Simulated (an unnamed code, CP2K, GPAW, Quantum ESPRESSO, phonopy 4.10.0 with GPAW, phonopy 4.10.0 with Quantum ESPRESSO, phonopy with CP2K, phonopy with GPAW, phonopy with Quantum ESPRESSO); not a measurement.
**SnCl2 (P-3m1): modes at Γ in several programs**

Wanted: relaxed cell and Γ modes of SnCl2 (P-3m1), from more than one program.

Main program and level: Quantum ESPRESSO 7.5; DFT LDA, scalar-relativistic, plane waves, PseudoDojo norm-conserving pseudopotentials (first level).

Most raw output is cut from this account.

## Step 1: The structure

The cell holds 3 atoms: 1 Sn and 2 Cl. Its edges and angles: a = 4.050 Å, b = 4.050 Å, c = 20.000 Å, α = 90.0°, β = 90.0°, γ = 120.0°. Vacuum lies along c.

## Step 2: A first look

A cheap run with smearing and empty bands tells whether the crystal has a gap, which sets the smearing width and the k meshes later on.

This step: DFT LDA, scalar-relativistic, plane waves, PAW; PAW set soft_1 (unnamed code).

Contents of input.yaml:

```yaml
crystal:
  lattice:
    - [4.05, 0.0, 0.0]
    - [-2.025, 3.5074, 0.0]
    - [0.0, 0.0, 20.0]
  atoms:
    - { symbol: Sn, position: [0.0, 0.0, 0.5] }
    - { symbol: Cl, position: [0.333333, 0.666667, 0.5675] }
    - { symbol: Cl, position: [0.666667, 0.333333, 0.4325] }
kpoints:
  mp_grid: { grid: [6, 6, 1] }
hamiltonian:
  xc: lda
  pseudopotentials: { kind: paw, paw: { folder: soft_1 }, xc_functional: pbe }
scf:
  occupations: { method: gaussian, width: 0.1 }
output:
  forces: true
  stress: true
  eigenvalues: true
```

Launch:

```bash
$ dft run input.yaml --threads 2 --pin off --max-ram 5120MiB --backend cpu --events-out ev --progress --plain --runs-dir out
```

The job ended after 1.7 s (2 threads of Arm Neoverse V1, shared host; peak memory 0.4 GiB).

Worked out from the results:

```yaml
gap_on_the_k_mesh: 1.586 eV
area_per_atom: 4.735 Å²
```

A gap of 1.6 eV opens on this mesh, so the crystal is taken as an insulator.

## Step 3: The level's own cell, Quantum ESPRESSO LDA

A level has its own equilibrium cell, which is sought here; levels that aren't relaxed below take the first one's cell. Plane waves with PseudoDojo NC potentials: the basis doesn't move with the atoms and converges with the cutoff.

This step: DFT LDA, scalar-relativistic, plane waves, PseudoDojo norm-conserving pseudopotentials (Quantum ESPRESSO 7.5).

Contents of relax.py:

```python
import os
import numpy as np
from ase.io import read, write
from ase.calculators.espresso import Espresso, EspressoProfile
from ase.constraints import FixSymmetry
from ase.optimize import BFGS
from ase.filters import FrechetCellFilter

def calculator(label):
    return Espresso(profile=EspressoProfile(command='mpirun -n 2 pw.x -nk 2', pseudo_dir=os.path.abspath('pseudo')), directory=label,
                    pseudopotentials={'Sn': 'Sn.upf', 'Cl': 'Cl.upf'}, kpts=(6, 6, 1),
                    input_data=dict(ecutwfc=75.0, ecutrho=300.0, occupations='smearing', smearing='gaussian', degauss=0.002, conv_thr=1e-10,
                                    mixing_beta=0.7, electron_maxstep=200, tprnfor=True, tstress=True))

atoms = read('POSCAR')
atoms.set_constraint(FixSymmetry(atoms, symprec=1e-3))
atoms.calc = calculator('relax')
opt = BFGS(FrechetCellFilter(atoms, mask=[1, 1, 0, 0, 0, 1]), trajectory='relax.traj')
if not opt.run(fmax=0.002, steps=80):
    raise RuntimeError('relaxation not converged')
print('cell', atoms.cell.cellpar().round(4), 'volume per atom', round(atoms.get_volume() / len(atoms), 4))
```

Contents of POSCAR:

```
Sn Cl
 1.0000000000000000
     4.0499999999999998    0.0000000000000000    0.0000000000000000
    -2.0249999999999999    3.5074000000000001    0.0000000000000000
     0.0000000000000000    0.0000000000000000   20.0000000000000000
 Sn  Cl 
   1   2
Direct
  0.0000000000000000  0.0000000000000000  0.5000000000000000
  0.3333330000000000  0.6666670000000000  0.5675000000000000
  0.6666670000000000  0.3333330000000000  0.4325000000000001
```

Launch:

```bash
$ python relax.py
```

The steps of the relaxation:

```csv
step,energy less that of the first step (eV),largest force (eV/Å),volume (Å³)
1,0.0000,0.9200,284.10
2,-0.0537,0.7709,287.09
3,-0.1816,0.1397,301.84
4,-0.1840,0.0612,303.85
5,-0.1842,0.0469,304.09
6,-0.1845,0.0296,304.11
7,-0.1853,0.0013,303.47
8,-0.1865,0.0278,301.54
9,-0.1878,0.0373,298.47
10,-0.1884,0.0189,296.29
11,-0.1885,0.0028,295.90
12,-0.1885,0.0002,295.98
```

```csv
cell as run,before,after,change
a (Å),4.050,4.134,+2.1 %
b (Å),4.050,4.134,+2.1 %
```

The atoms that moved most (Å, along periodic axes as changes of fractional coordinates times the final cell, across vacuum about the mean position):

```csv
atom,dx,dy,dz,length
Cl2,0.000,0.000,0.141,0.141
Cl3,0.000,0.000,-0.141,0.141
```

The relaxed structure:

```
Sn Cl
1.0
     4.13380    0.00000    0.00000
    -2.06690    3.57997    0.00000
     0.00000    0.00000   20.00000
Sn Cl
1 2
Direct
  0.00000 0.00000 0.50000
  0.33333 0.66667 0.57454
  0.66667 0.33333 0.42546
```

Worked out from the results:

```yaml
area_per_atom: 4.933 Å²
```

The cutoff is raised for this step, since the stress converges more slowly than the forces and a low one would shrink the cell.

## Step 4: Forces on displaced atoms, Quantum ESPRESSO LDA (own cell)

At the zone centre all cells move alike, so single atoms of the unit cell are moved, by 0.01 Å along the few directions that symmetry leaves unlike. In this tall cell the chosen directions point almost along c, so the in-plane shifts are only some thousandths of an Å and the in-plane and shear modes carry more noise.

Contents of forces.py:

```python
import os
import numpy as np
from ase.io import read, write
from ase.calculators.espresso import Espresso, EspressoProfile
from glob import glob

def calculator(label):
    return Espresso(profile=EspressoProfile(command='mpirun -n 2 pw.x -nk 2', pseudo_dir=os.path.abspath('pseudo')), directory=label,
                    pseudopotentials={'Sn': 'Sn.upf', 'Cl': 'Cl.upf'}, kpts=(6, 6, 1),
                    input_data=dict(ecutwfc=64.0, ecutrho=256.0, occupations='smearing', smearing='gaussian', degauss=0.002, conv_thr=1e-10,
                                    mixing_beta=0.7, electron_maxstep=200, tprnfor=True, tstress=False))

forces = []
for name in sorted(glob('POSCAR-*')):
    atoms = read(name, format='vasp')
    atoms.calc = calculator(name.replace('POSCAR', 'disp'))
    forces.append(atoms.get_forces())
    print(name, 'energy', round(atoms.get_potential_energy(), 6), 'eV  largest force', round(float(abs(forces[-1]).max()), 5), 'eV/A', flush=True)
np.save('forces.npy', np.array(forces))
```

Contents of POSCAR:

```
Sn Cl
 1.0000000000000000
     4.1337988144720770    0.0000000000000000    0.0000000000000000
    -2.0668994072360385    3.5799747874668140    0.0000000000000000
     0.0000000000000000    0.0000000000000000   20.0000000000000000
 Sn  Cl 
   1   2
Direct
  0.0000000000000000  0.0000000000000000  0.5000000000000000
  0.3333333333333333  0.6666666666666665  0.5745436000000000
  0.6666666666666665  0.3333333333333333  0.4254564000000001
```

Contents of displace.py:

```python
import phonopy
from phonopy.interface.calculator import read_crystal_structure, write_supercells_with_displacements

cell, info = read_crystal_structure('POSCAR', interface_mode='vasp')
ph = phonopy.Phonopy(cell, supercell_matrix=[1, 1, 1], primitive_matrix='P')
ph.generate_displacements(distance=0.01)
write_supercells_with_displacements('vasp', ph.supercell, ph.supercells_with_displacements)
ph.save('phonopy_disp.yaml')
print(len(ph.supercells_with_displacements), 'displaced supercells of', len(ph.supercell), 'atoms')
```

Launch:

```bash
$ python displace.py
$ python forces.py
```

Hardware: 2 MPI ranks.

The largest force components lie between 0.038 and 0.071 eV/Å.

## Step 5: From forces to phonons, Quantum ESPRESSO LDA (own cell)

Forces over shifts give the constants, symmetry fills in the rest, and the drift of the forces is removed so that the acoustic modes vanish at Γ.

Contents of phonons.py:

```python
import numpy as np
import phonopy

ph = phonopy.load('phonopy_disp.yaml', produce_fc=False, is_nac=False)
f = np.load('forces.npy')
ph.forces = f - f.mean(axis=1, keepdims=True)
ph.produce_force_constants()
ph.symmetrize_force_constants()
ph.run_qpoints([[0, 0, 0]])
print('THz', np.round(ph.qpoints.frequencies[0], 3))
ph.set_irreps([0, 0, 0], degeneracy_tolerance=0.05)
ph.show_irreps()
```

Launch:

```bash
$ python phonons.py
```

Numbers from this step:

```yaml
highest_optical_zone_centre_mode_no_lo_to_term: 210.1 cm⁻¹
lowest_optical_zone_centre_mode: 75.63 cm⁻¹
```

No LO-TO term; unit eigenvectors of the mass-weighted matrix. The modes at Γ (shares of kinetic energy by element, %):

```csv
mode,frequency (cm⁻¹),Sn %,Cl %
1,0.0,63,37
2,0.0,63,37
3,0.0,63,37
4,75.6,37,63
5,75.6,37,63
6,153.3,0,100
7,153.3,0,100
8,177.4,0,100
9,210.1,37,63
```

Displacements in mode 5 (75.6 cm⁻¹), the largest set to 1:
```
Sn1  0.60  0.05  0.00
Cl2 -1.00 -0.08  0.00
Cl3 -1.00 -0.08  0.00
```

Displacements in mode 9 (210.1 cm⁻¹), the largest set to 1:
```
Sn1  0.00  0.00  0.60
Cl2  0.00  0.00 -1.00
Cl3  0.00  0.00 -1.00
```

The lowest optical mode at Γ lies at 76 cm⁻¹.

## Step 6: The level's own cell, GPAW LDA

A level has its own equilibrium cell, which is sought here; levels that aren't relaxed below take the first one's cell. Plane waves don't move with the atoms and converge with the cutoff; the PAW setups add fixed atomic parts.

This step: DFT LDA, scalar-relativistic, plane waves, GPAW PAW setups (GPAW 26.7.0).

Contents of relax.py:

```python
import os
import numpy as np
from ase.io import read, write
from gpaw import GPAW, PW, FermiDirac
from ase.constraints import FixSymmetry
from ase.optimize import BFGS
from ase.filters import FrechetCellFilter

def calculator(label):
    return GPAW(mode=PW(650), xc='LDA', kpts={'size': (6, 6, 1), 'gamma': True}, occupations=FermiDirac(0.01),
                convergence={'forces': 1e-4, 'density': 1e-7}, maxiter=200, txt=label + '.txt')

atoms = read('POSCAR')
atoms.set_constraint(FixSymmetry(atoms, symprec=1e-3))
atoms.calc = calculator('relax')
opt = BFGS(FrechetCellFilter(atoms, mask=[1, 1, 0, 0, 0, 1]), trajectory='relax.traj')
if not opt.run(fmax=0.002, steps=80):
    raise RuntimeError('relaxation not converged')
print('cell', atoms.cell.cellpar().round(4), 'volume per atom', round(atoms.get_volume() / len(atoms), 4))
```

POSCAR is that of step 4.

Launch:

```bash
$ mpirun -n 2 gpaw python relax.py
```

The steps of the relaxation:

```csv
step,energy less that of the first step (eV),largest force (eV/Å),volume (Å³)
1,0.0000,0.0167,295.98
2,0.0000,0.0142,295.90
3,-0.0001,0.0034,295.34
4,-0.0001,0.0033,295.33
5,0.0000,0.0006,294.91
```

```csv
cell as run,before,after,change
a (Å),4.134,4.126,-0.2 %
b (Å),4.134,4.126,-0.2 %
```

The relaxed structure:

```cif
data_structure
_symmetry_space_group_name_H-M 'P 1'
_symmetry_Int_Tables_number 1
_cell_length_a 4.1263
_cell_length_b 4.1263
_cell_length_c 20.0000
_cell_angle_alpha 90.000
_cell_angle_beta 90.000
_cell_angle_gamma 120.000
_cell_volume 294.91
loop_
_atom_site_label
_atom_site_type_symbol
_atom_site_fract_x
_atom_site_fract_y
_atom_site_fract_z
_atom_site_occupancy
Sn1 Sn 0.00000 0.00000 0.50000 1
Cl2 Cl 0.33333 0.66667 0.57460 1
Cl3 Cl 0.66667 0.33333 0.42540 1
```

Numbers from this step:

| Item | Value |
| --- | --- |
| area per atom | 4.915 Å² |

The cutoff is raised for this step, since the stress converges more slowly than the forces and a low one would shrink the cell.

## Step 7: Displaced cells, GPAW LDA (own cell)

In this tall cell the chosen directions point almost along c, so the in-plane shifts are only some thousandths of an Å and the in-plane and shear modes carry more noise.

Contents of forces.py:

```python
import os
import numpy as np
from ase.io import read, write
from gpaw import GPAW, PW, FermiDirac
from glob import glob
from ase.parallel import parprint, world

def calculator(label):
    return GPAW(mode=PW(500), xc='LDA', kpts={'size': (6, 6, 1), 'gamma': True}, occupations=FermiDirac(0.01),
                convergence={'forces': 1e-4, 'density': 1e-7}, maxiter=200, txt=label + '.txt')

forces = []
for name in sorted(glob('POSCAR-*')):
    atoms = read(name, format='vasp')
    atoms.calc = calculator(name.replace('POSCAR', 'disp'))
    forces.append(atoms.get_forces())
    parprint(name, 'energy', round(atoms.get_potential_energy(), 6), 'eV  largest force', round(float(abs(forces[-1]).max()), 5), 'eV/A', flush=True)
if world.rank == 0:
    np.save('forces.npy', np.array(forces))
```

Contents of POSCAR:

```
Sn Cl
 1.0000000000000000
     4.1263256035298808    0.0000000000000000    0.0000000000000000
    -2.0631628017649404    3.5735027969430320    0.0000000000000000
     0.0000000000000000    0.0000000000000000   20.0000000000000000
 Sn  Cl 
   1   2
Direct
  0.0000000000000000  0.0000000000000000  0.5000000000000000
  0.3333333333333333  0.6666666666666666  0.5746034000000000
  0.6666666666666666  0.3333333333333333  0.4253966000000000
```

displace.py is that of step 4.

Launch:

```bash
$ python displace.py
$ mpirun -n 2 gpaw python forces.py
```

Worked out from the results:

| Property | Result |
| --- | --- |
| net force left over, by displaced cell | 2.40e-4, 3.00e-5, 3.00e-5 eV/Å |

The largest force components lie between 0.036 and 0.070 eV/Å.

## Step 8: From forces to phonons, GPAW LDA (own cell)

phonons.py is that of step 5.

Launch:

```bash
$ python phonons.py
```

Numbers from this step:

```yaml
highest_optical_zone_centre_mode_no_lo_to_term: 209.9 cm⁻¹
lowest_optical_zone_centre_mode: 70.89 cm⁻¹
```

No LO-TO term; unit eigenvectors of the mass-weighted matrix. Modes at Γ, with each element's share of the kinetic energy:

```csv
mode,frequency (cm⁻¹),Sn %,Cl %
1,0.0,63,37
2,0.0,63,37
3,0.0,63,37
4,70.9,37,63
5,70.9,37,63
6,152.5,0,100
7,152.5,0,100
8,177.2,0,100
9,209.9,37,63
```

Displacements in mode 5 (70.9 cm⁻¹), the largest set to 1:
```
Sn1  0.02  0.60  0.00
Cl2 -0.03 -1.00  0.00
Cl3 -0.03 -1.00  0.00
```

Displacements in mode 9 (209.9 cm⁻¹), the largest set to 1:
```
Sn1  0.00  0.00  0.60
Cl2  0.00  0.00 -1.00
Cl3  0.00  0.00 -1.00
```

The highest optical mode goes from 210.1 cm⁻¹ in the first level to 209.9 cm⁻¹, in a cell 0.4 % smaller.

## Step 9: The two compared: Quantum ESPRESSO LDA PseudoDojo 64 (own cell) and GPAW LDA 500 (own cell)

Modes are matched by rank at each shared wavevector, so modes of unlike symmetry can be paired where their order differs.

Worked out from the results:

| Quantity | Value |
| --- | --- |
| root-mean-square difference | 2.78 cm⁻¹ |
| largest difference | 4.74 cm⁻¹ |

Mode numbers are those of the first run; the acoustic modes at Γ are left out. Frequencies side by side, by row:

```csv
q (reciprocal lattice),mode,Quantum ESPRESSO LDA PseudoDojo 64 (own cell) (cm⁻¹),GPAW LDA 500 (own cell) (cm⁻¹)
0 0 0,4,75.63,70.89
0 0 0,5,75.63,70.89
0 0 0,6,153.3,152.5
0 0 0,7,153.3,152.5
0 0 0,8,177.4,177.2
0 0 0,9,210.1,209.9
```

The largest difference on the solved modes is 4.7 cm⁻¹, 2.3 % of the first level's highest frequency, between 76 and 71 cm⁻¹ as paired by rank.

## Step 10: Atoms to rest in the given cell, CP2K LDA DZVP-MOLOPT-SR-GTH

The cell is kept, and the atoms are brought to rest at this level, so that the force constants belong to its own geometry. Gaussian orbitals (DZVP-MOLOPT-SR-GTH) carry the states and a plane-wave grid the density; both limit the forces.

This step: DFT LDA, Gaussian and plane waves, DZVP-MOLOPT-SR-GTH basis, GTH pseudopotentials (CP2K 2026.2).

Contents of relax.py:

```python
import os
import numpy as np
from ase.io import read, write
from ase.units import Rydberg
from ase.calculators.cp2k import CP2K
from ase.constraints import FixSymmetry
from ase.optimize import BFGS

INP = '''&FORCE_EVAL
 &DFT
  &XC
   &XC_FUNCTIONAL PADE
   &END
  &END
  &MGRID
   REL_CUTOFF 60
  &END
  &QS
   EPS_DEFAULT 1E-12
  &END
  &KPOINTS
   SCHEME MONKHORST-PACK 6 6 1
   GAMMA_CENTERED T
  &END
  &SCF
   EPS_SCF 2E-8
   SCF_GUESS ATOMIC
   ADDED_MOS 8
   &DIAGONALIZATION
   &END
   &MIXING
    METHOD BROYDEN_MIXING
    ALPHA 0.2
    NBUFFER 10
   &END
   &SMEAR
    METHOD FERMI_DIRAC
    ELECTRONIC_TEMPERATURE 300
   &END
  &END
 &END
&END'''

def calculator(label):
    return CP2K(command='mpirun -n 2 cp2k.psmp -s', label=label, xc=None, basis_set='DZVP-MOLOPT-SR-GTH', basis_set_file='BASIS_MOLOPT',
                potential_file='GTH_POTENTIALS', pseudo_potential='GTH-PADE', cutoff=800 * Rydberg, max_scf=200,
                stress_tensor=False, print_level='MEDIUM', inp=INP)

atoms = read('POSCAR')
atoms.set_constraint(FixSymmetry(atoms, symprec=1e-3))
atoms.calc = calculator('relax')
opt = BFGS(atoms, trajectory='relax.traj')
if not opt.run(fmax=0.002, steps=80):
    raise RuntimeError('relaxation not converged')
print('cell', atoms.cell.cellpar().round(4), 'volume per atom', round(atoms.get_volume() / len(atoms), 4))
```

Contents of POSCAR:

```
Sn Cl
 1.0000000000000000
     4.1337988144720770    0.0000000000000000    0.0000000000000000
    -2.0668994072360385    3.5799747874668140    0.0000000000000000
     0.0000000000000000    0.0000000000000000   20.0000000000000000
 Sn  Cl 
   1   2
Direct
  0.0000000000000000  0.0000000000000000  0.5000000000000000
  0.3333333333333333  0.6666666666666665  0.5745436000000000
  0.6666666666666665  0.3333333333333333  0.4254564000000001
```

Launch:

```bash
$ python relax.py
```

Hardware: 2 MPI ranks.

Relaxation path:

```csv
step,energy less that of the first step (eV),largest force (eV/Å)
1,0.0000,0.0588
2,-0.0001,0.0552
3,-0.0008,0.0002
```

The atoms that moved most (Å):

```csv
atom,dx,dy,dz,length
Cl3,0.000,0.000,-0.014,0.014
Cl2,0.000,0.000,0.014,0.014
```

Final coordinates:

```
Sn Cl
1.0
     4.13380    0.00000    0.00000
    -2.06690    3.57997    0.00000
     0.00000    0.00000   20.00000
Sn Cl
1 2
Direct
  0.00000 0.00000 0.50000
  0.33333 0.66667 0.57524
  0.66667 0.33333 0.42476
```

Numbers from this step:

* area per atom: 4.933 Å²

The free energy falls by 0.3 meV an atom, and the optimiser's largest gradient ends at 1.9e-4 eV/Å.

(Part 1 of 2 ends here.)

[Host names and launcher messages were left out of these logs when they were recorded.]

[Logs are printed without paths, hosts, clocks, repeated set-up lines and the standing remarks that a program may print on its own settings, such as how far it seeks lower states.]

[Hosts, paths, dates, database ids (printed as entryN), source tags and the programs' standing remarks are cut or masked in the printed files.]
